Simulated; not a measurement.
## Amorphous HfO2: valence band and core levels

Wanted: XPS lines and valence band of amorphous HfO2, from a random start taken through short hot and cool dynamics. Spin–orbit coupling is left out of the bands throughout.

Calculated with an electronic-structure code; DFT, PBE, plane-wave PAW, scalar-relativistic; PAW set soft_1.

Report form: the programs' logs are mostly left out.

## (1) Set-up

The cell holds 42 atoms: 14 Hf and 28 O. Cell: a = 8.352 Å, b = 8.352 Å, c = 8.352 Å, α = 90.0°, β = 90.0°, γ = 90.0°. How the cell was made: glass; density 8.4 g/cm³; hottest run set to 3500 K; random start, relaxed, three short dynamics runs, relaxed.

## (2) Relaxing the atoms

Random starting positions are first pushed apart, with loose settings.

input.yaml reads:

```yaml
crystal:
  lattice:
    - [8.3517684792, 0.0, 0.0]
    - [0.0, 8.3517684792, 0.0]
    - [0.0, 0.0, 8.3517684792]
  atoms:
    - { symbol: Hf, position: [0.5381643515, 0.3432708698, 0.3690672398] }
    - { symbol: Hf, position: [0.3744967656, 0.9874449902, 0.6327562726] }
    - { symbol: Hf, position: [0.9704891521, 0.2759831364, 0.8947901879] }
    - { symbol: Hf, position: [0.692619621, 0.799769674, 0.9736249402] }
    - { symbol: Hf, position: [0.9092304262, 0.7674444127, 0.5336816651] }
    - { symbol: Hf, position: [0.2297531101, 0.8711518039, 0.1743709351] }
    - { symbol: Hf, position: [0.9600593732, 0.2153844893, 0.4476437069] }
    - { symbol: Hf, position: [0.3084200358, 0.5471710613, 0.6919683795] }
[... 30 atom lines left out ...]
    - { symbol: O, position: [0.6205805726, 0.9859648808, 0.6185747739] }
    - { symbol: O, position: [0.6345383313, 0.1021148709, 0.3214532842] }
    - { symbol: O, position: [0.7977827996, 0.9509269029, 0.7640185618] }
    - { symbol: O, position: [0.8189634563, 0.3438859579, 0.6289708361] }
kpoints:
  mp_grid: { grid: [1, 1, 1] }
scf:
  occupations: { method: fermi_dirac, width: 0.1 }
  n_extra_bands: 27
hamiltonian:
  xc: pbe
  pseudopotentials: { kind: paw, paw: { folder: soft_1 } }
output:
  forces: true
basis:
  ecutwfc: 320
relax:
  f_tol: 0.2
  max_steps: 25
```

Launch:

```console
$ dft run input.yaml --threads 8 --pin off --max-ram 23552MiB --backend cpu --events-out ev --progress --plain --runs-dir out
```

Elapsed: 76 s, on 8 threads of Arm Neoverse V1, shared host; peak memory 0.69 GiB.

The program's message: “Error: geometry relaxation did not converge after 25 steps: max|allowed force component| = 1.48e0 eV/Å (threshold 2.0e-1). Raise `relax.max_steps` over both its present limit and 25, loosen `relax.f_t …”

## (3) Dynamics at 3500 K

A short run with the thermostat set to 3500 K, starting from rest and too brief to equilibrate, lets the random network rearrange; the cutoff and mesh are cut down, since only a plausible structure is wanted. It starts from the last accepted geometry of the run before, which hadn't met its force target.

input.yaml reads:

```yaml
crystal:
  lattice:
    - [8.3517684792, 0.0, 0.0]
    - [0.0, 8.3517684792, 0.0]
    - [0.0, 0.0, 8.3517684792]
  atoms:
    - { symbol: Hf, position: [0.50765524, 0.42679859, 0.37187393] }
    - { symbol: Hf, position: [0.37352939, 0.88778826, 0.50377378] }
    - { symbol: Hf, position: [0.93251807, 0.39524371, 0.85489475] }
    - { symbol: Hf, position: [0.82745086, 0.79176644, 0.97012387] }
    - { symbol: Hf, position: [0.77256655, 0.68902581, 0.57268949] }
    - { symbol: Hf, position: [0.31317523, 0.79353864, 0.0801726] }
    - { symbol: Hf, position: [0.99736445, 0.36911464, 0.49674725] }
    - { symbol: Hf, position: [0.23446902, 0.59327674, 0.72112452] }
[... 30 atom lines left out ...]
    - { symbol: O, position: [0.44161246, 1.08269177, 0.62551866] }
    - { symbol: O, position: [0.65576878, 0.18697286, 0.4116667] }
    - { symbol: O, position: [0.79844898, 0.89470536, 0.75106548] }
    - { symbol: O, position: [0.85983179, 0.244914, 0.66539213] }
kpoints:
  mp_grid: { grid: [1, 1, 1] }
scf:
  occupations: { method: fermi_dirac, width: 0.1 }
  n_extra_bands: 27
hamiltonian:
  xc: pbe
  pseudopotentials: { kind: paw, paw: { folder: soft_1 } }
output:
  forces: true
basis:
  ecutwfc: 320
md:
  timestep: 1.5
  n_steps: 495
  ensemble: nvt_langevin
  temperature: 3500
  seed: 2
```

It took 20 min on 8 threads; peak memory 0.76 GiB; 2.3 h of CPU time.

The trajectory, sampled:

```tsv
time (fs)	T (K)	potential (meV/atom)
0.0	0	0.0
49.5	1968	129.1
99.0	2354	272.9
148.5	3733	212.8
198.0	2905	257.4
247.5	3532	275.9
297.0	3729	263.4
346.5	3856	269.9
396.0	3770	192.8
445.5	4475	155.8
495.0	3382	257.1
544.5	2666	324.5
594.0	3390	306.9
643.5	3743	193.7
693.0	3337	220.3
742.5	3475	195.6
```

Mean square displacement at the end: Hf 0.69 Å², O 2.2 Å².

From the last frames. Pair distribution g(r) against r; read off at these points:

```tsv
r (Å)	O–O	O–Hf	Hf–Hf
0.04	0	0	0
0.18	0	0	0
0.33	0	0	0
0.48	0	0	0
0.69	0	0	0
0.84	0	0	0
0.99	0	0	0
1.13	0	0	0
1.28	0	0	0
1.43	0	0	0
1.57	0	0	0
1.72	0	0.411	0
1.94	0	3.56	0
2.08	0.140	4.06	0
2.23	0.489	1.79	0
2.38	1.04	1.26	0
2.52	1.15	0.923	0
2.59	1.50	0.902	0
2.67	1.05	0.597	0
2.81	1.61	0.256	0
3.03	2.02	0.308	2.20
3.18	1.02	0.540	1.04
3.33	1.66	0.842	0.805
3.47	0.907	0.353	3.16
3.62	1.05	0.340	1.92
3.76	1.31	1.11	2.28
3.91	1.16	1.10	1.43
4.13	0.676	1.41	1.47
4.28	0.764	1.15	0.797
4.42	0.900	1.14	1.08
4.57	0.621	1.66	0.388
4.71	0.719	1.33	1.06
4.86	0.797	1.04	0.857
5.01	1.04	1.28	0.581
5.15	1.11	1.14	0.610
5.37	1.13	1.14	0.701
5.52	0.977	0.804	1.25
5.66	1.03	0.814	1.21
5.81	1.13	0.845	1.05
```

Beyond half the shortest lattice vector, 4.2 Å, g(r) counts periodic images.

This step gave:

```yaml
free_energy: -236040.2628 eV
energy_at_zero_smearing: -236040.2574 eV
smearing_term_ts: 0.01083 eV
fermi_energy: 12.45 eV
gap_by_band_count: 1.137 eV
symmetry_operations: 1
```

## (4) Dynamics at 1925 K

A short run with the thermostat set to 1925 K, starting from rest and too brief to equilibrate, lets it settle further; the cutoff and mesh are cut down, since only a plausible structure is wanted.

input.yaml reads:

```yaml
crystal:
  lattice:
    - [8.3517684792, 0.0, 0.0]
    - [0.0, 8.3517684792, 0.0]
    - [0.0, 0.0, 8.3517684792]
  atoms:
    - { symbol: Hf, position: [0.4642405489, 0.4473541603, 0.4860620284] }
    - { symbol: Hf, position: [0.4128610395, 1.0381847513, 0.4702254193] }
    - { symbol: Hf, position: [0.9288624492, 0.4410086272, 0.8872003174] }
    - { symbol: Hf, position: [0.7893832803, 0.9289124722, 0.9287813038] }
    - { symbol: Hf, position: [0.7704617643, 0.6344869752, 0.4537314469] }
    - { symbol: Hf, position: [0.3930254561, 0.8503438331, 0.0743169845] }
    - { symbol: Hf, position: [1.0964702576, 0.3621084683, 0.4569498855] }
    - { symbol: Hf, position: [0.1831196623, 0.7621124931, 0.7299904495] }
[... 30 atom lines left out ...]
    - { symbol: O, position: [0.3275178482, 1.2257725619, 0.5816799807] }
    - { symbol: O, position: [0.5770350597, 0.2366915852, 0.4383760475] }
    - { symbol: O, position: [0.9316585301, 0.8123108371, 0.7689791155] }
    - { symbol: O, position: [0.9902086299, 0.2729491125, 0.6866934959] }
kpoints:
  mp_grid: { grid: [1, 1, 1] }
scf:
  occupations: { method: fermi_dirac, width: 0.1 }
  n_extra_bands: 27
hamiltonian:
  xc: pbe
  pseudopotentials: { kind: paw, paw: { folder: soft_1 } }
output:
  forces: true
basis:
  ecutwfc: 320
md:
  timestep: 1.5
  n_steps: 396
  ensemble: nvt_langevin
  temperature: 1925
  seed: 2
```

It took 14 min on 8 threads; peak memory 0.75 GiB; 1.7 h of CPU time.

The trajectory, sampled:

```tsv
time (fs)	T (K)	potential (meV/atom)
0.0	0	0.0
39.0	1681	-153.0
79.5	1828	-144.7
118.5	1801	-167.3
159.0	1875	-248.5
198.0	1912	-256.3
237.0	2020	-202.7
277.5	1747	-148.6
316.5	2245	-221.5
357.0	1780	-152.3
396.0	1878	-177.8
435.0	2013	-184.4
475.5	2028	-193.5
514.5	2043	-180.9
555.0	1867	-181.7
594.0	1792	-187.4
```

Mean square displacement at the end: Hf 0.58 Å², O 0.64 Å².

The pair distribution g(r) has structure finer than the step of the table below, so its rows give means over 0.25 Å, whole bins alone (the curve runs from 0.0365 to 5.81 Å). Peaks (Å: height): O–O 2.521: 1.91, 2.814: 3.09, 3.325: 1.26, 3.471: 1.38, 3.764: 1.37, 4.640: 1.06, 5.664: 1.39; O–Hf 2.083: 4.99, 4.640: 1.66; Hf–Hf 3.398: 3.01, 3.544: 2.96, 3.837: 1.81, 4.202: 2.11, 4.787: 1.55, 5.006: 1.49, 5.298: 1.56.

From the last frames. Table of pair distribution g(r) by r; means over each step:

```tsv
r (Å)	O–O	O–Hf	Hf–Hf
1.50	0	0	0
1.75	0	0.608	0
2.00	0	4.01	0
2.25	0.288	2.81	0
2.50	1.35	0.812	0
2.75	2.08	0.624	0
3.00	1.65	0.368	0.198
3.25	0.976	0.356	2.25
3.50	1.09	0.365	2.69
3.75	1.07	0.889	1.59
4.00	0.842	0.878	1.09
4.25	0.691	1.37	1.30
4.50	0.825	1.30	0.405
4.75	0.849	1.43	0.594
5.00	0.838	1.20	0.760
5.25	1.12	1.02	0.782
5.50	1.12	0.809	0.875
```

Beyond half the shortest lattice vector, 4.2 Å, g(r) counts periodic images.

A gap read on the k-mesh alone can miss the band edges.

This step gave:

| Quantity | Value |
| --- | --- |
| free energy | -236048.1348 eV |
| Fermi energy | 11.85 eV |
| gap on the k-mesh | 2.838 eV |

## (5) Dynamics at 300 K

A short run with the thermostat set to 300 K, starting from rest and too brief to equilibrate, lets it settle further; the cutoff and mesh are cut down, since only a plausible structure is wanted.

input.yaml reads:

```yaml
crystal:
  lattice:
    - [8.3517684792, 0.0, 0.0]
    - [0.0, 8.3517684792, 0.0]
    - [0.0, 0.0, 8.3517684792]
  atoms:
    - { symbol: Hf, position: [0.4645118826, 0.4693348258, 0.4394930567] }
    - { symbol: Hf, position: [0.464288129, 0.9902170196, 0.4857624069] }
    - { symbol: Hf, position: [0.8802353747, 0.5348221157, 0.8334230285] }
    - { symbol: Hf, position: [0.789520627, 1.0016507699, 0.8640701025] }
    - { symbol: Hf, position: [0.7676916827, 0.7505293035, 0.5395503281] }
    - { symbol: Hf, position: [0.419004257, 0.8333120866, 0.0982760253] }
    - { symbol: Hf, position: [1.1077148306, 0.4395972596, 0.5326365371] }
    - { symbol: Hf, position: [0.1994649621, 0.8158593394, 0.7388835609] }
[... 30 atom lines left out ...]
    - { symbol: O, position: [0.3162864398, 1.3738663137, 0.6523475078] }
    - { symbol: O, position: [0.546957589, 0.2152333873, 0.4809982425] }
    - { symbol: O, position: [0.9889292581, 0.9452890282, 0.6998353591] }
    - { symbol: O, position: [1.0020935902, 0.2641173475, 0.6779021403] }
kpoints:
  mp_grid: { grid: [1, 1, 1] }
scf:
  occupations: { method: fermi_dirac, width: 0.1 }
  n_extra_bands: 27
hamiltonian:
  xc: pbe
  pseudopotentials: { kind: paw, paw: { folder: soft_1 } }
output:
  forces: true
basis:
  ecutwfc: 320
md:
  timestep: 1.5
  n_steps: 264
  ensemble: nvt_langevin
  temperature: 300
  seed: 2
```

It took 7.9 min on 8 threads; peak memory 0.71 GiB; 55 min of CPU time.

The trajectory, sampled:

```tsv
time (fs)	T (K)	potential (meV/atom)
0.0	0	0.0
27.0	756	-120.1
52.5	874	-174.1
79.5	680	-175.9
105.0	517	-172.8
132.0	563	-200.3
159.0	417	-204.1
184.5	479	-217.2
211.5	318	-203.7
237.0	412	-216.7
264.0	368	-213.5
291.0	399	-222.4
316.5	350	-219.7
343.5	323	-220.1
369.0	297	-222.7
396.0	313	-223.1
```

Mean square displacement at the end: Hf 0.13 Å², O 0.20 Å².

From the last frames. Table of pair distribution g(r) by r; read off at these points:

```tsv
r (Å)	O–O	O–Hf	Hf–Hf
0.04	0	0	0
0.26	0	0	0
0.40	0	0	0
0.62	0	0	0
0.84	0	0	0
1.06	0	0	0
1.21	0	0	0
1.43	0	0	0
1.64	0	0	0
1.86	0	0.233	0
2.01	0	8.26	0
2.23	0	3.62	0
2.45	0.540	0.371	0
2.59	2.25	0.150	0
2.74	2.88	0.458	0
2.81	2.04	0.0511	0
2.96	2.31	0.162	0
3.03	1.08	0	0
3.11	2.18	0	0
3.25	1.01	0.344	3.06
3.40	0.928	0.455	4.20
3.62	0.340	0.572	2.35
3.69	1.28	0.446	1.07
3.84	0.701	0.467	1.15
3.98	1.28	0.867	2.04
4.20	1.11	1.43	0.504
4.42	0.538	1.97	0.331
4.64	0.423	1.13	0.301
4.79	0.839	1.75	0
5.01	1.09	0.904	1.42
5.23	1.03	0.941	0.652
5.44	1.21	1.23	0.546
5.59	0.958	0.777	0.492
5.81	0.863	0.569	1.08
```

Beyond half the shortest lattice vector, 4.2 Å, g(r) counts periodic images.

Numbers from this step:

| Quantity | Value |
| --- | --- |
| free energy | -236057.5052 eV |
| gap by band count | 3.726 eV |

## (6) Relaxing the atoms

The quenched cell is relaxed to a local minimum.

input.yaml reads:

```yaml
crystal:
  lattice:
    - [8.3517684792, 0.0, 0.0]
    - [0.0, 8.3517684792, 0.0]
    - [0.0, 0.0, 8.3517684792]
  atoms:
    - { symbol: Hf, position: [0.5036097155, 0.5054956694, 0.3664833967] }
    - { symbol: Hf, position: [0.4443841339, 0.9795300211, 0.5028760065] }
    - { symbol: Hf, position: [0.8690830508, 0.4832023898, 0.8337570471] }
    - { symbol: Hf, position: [0.7717582138, 0.9797469008, 0.866267672] }
    - { symbol: Hf, position: [0.7531260312, 0.7391525166, 0.5658427398] }
    - { symbol: Hf, position: [0.4020373755, 0.8471299376, 0.0913570135] }
    - { symbol: Hf, position: [1.1267452286, 0.4778468629, 0.5258929081] }
    - { symbol: Hf, position: [0.1669932897, 0.8100313871, 0.7914750142] }
[... 30 atom lines left out ...]
    - { symbol: O, position: [0.3173533161, 1.3950230066, 0.7112806344] }
    - { symbol: O, position: [0.5278074468, 0.1954396216, 0.4759827805] }
    - { symbol: O, position: [0.9990410027, 0.9842923233, 0.7833051882] }
    - { symbol: O, position: [1.0366835044, 0.2928015204, 0.6593690041] }
kpoints:
  mp_grid: { grid: [2, 2, 2] }
scf:
  occupations: { method: fermi_dirac, width: 0.03 }
  n_extra_bands: 29
hamiltonian:
  xc: pbe
  pseudopotentials: { kind: paw, paw: { folder: soft_1 } }
output:
  forces: true
relax:
  f_tol: 0.05
  max_steps: 60
```

Run time: 1.9 min. Hardware: 8 threads; peak memory 5.6 GiB.

The steps of the relaxation:

```tsv
step	energy less that of the first step (eV)	largest force component (eV/Å)
1	0.0000	1.6636
2	-0.9556	1.2203
3	-1.5702	0.3751
4	-1.6358	0.1408
5	-1.6455	0.0571
6	-1.6474	0.0234
```

The atoms that moved most (Å):

```tsv
atom	dx	dy	dz	length
Hf1	-0.058	-0.031	0.237	0.246
O39	-0.053	-0.161	-0.172	0.241
O42	-0.174	0.022	0.134	0.221
O21	0.108	0.190	-0.020	0.220
O16	-0.185	-0.104	0.030	0.215
O20	-0.011	0.027	-0.194	0.196
O38	0.038	0.180	-0.007	0.184
O31	0.116	0.093	-0.095	0.177
```

This step gave:

* free energy: -236064.9479 eV
* Fermi energy: 11.76 eV
* gap by band count: 3.887 eV

The relaxation ends 39 meV an atom lower, with a largest force component of 0.023 eV/Å.

(Continued in part 2 of 2.)

[Logs are printed without paths, hosts, clocks, repeated set-up lines and the standing remarks that a program may print on its own settings, such as how far it seeks lower states.]

[Hosts, paths, dates, database ids (printed as entryN), source tags and the programs' standing remarks are cut or masked in the printed files.]

[Maps of the electrostatic potential energy from the program leave out the sawtooth potential of an applied field or a dipole correction, so their vacuum need not be flat; work functions include it.]
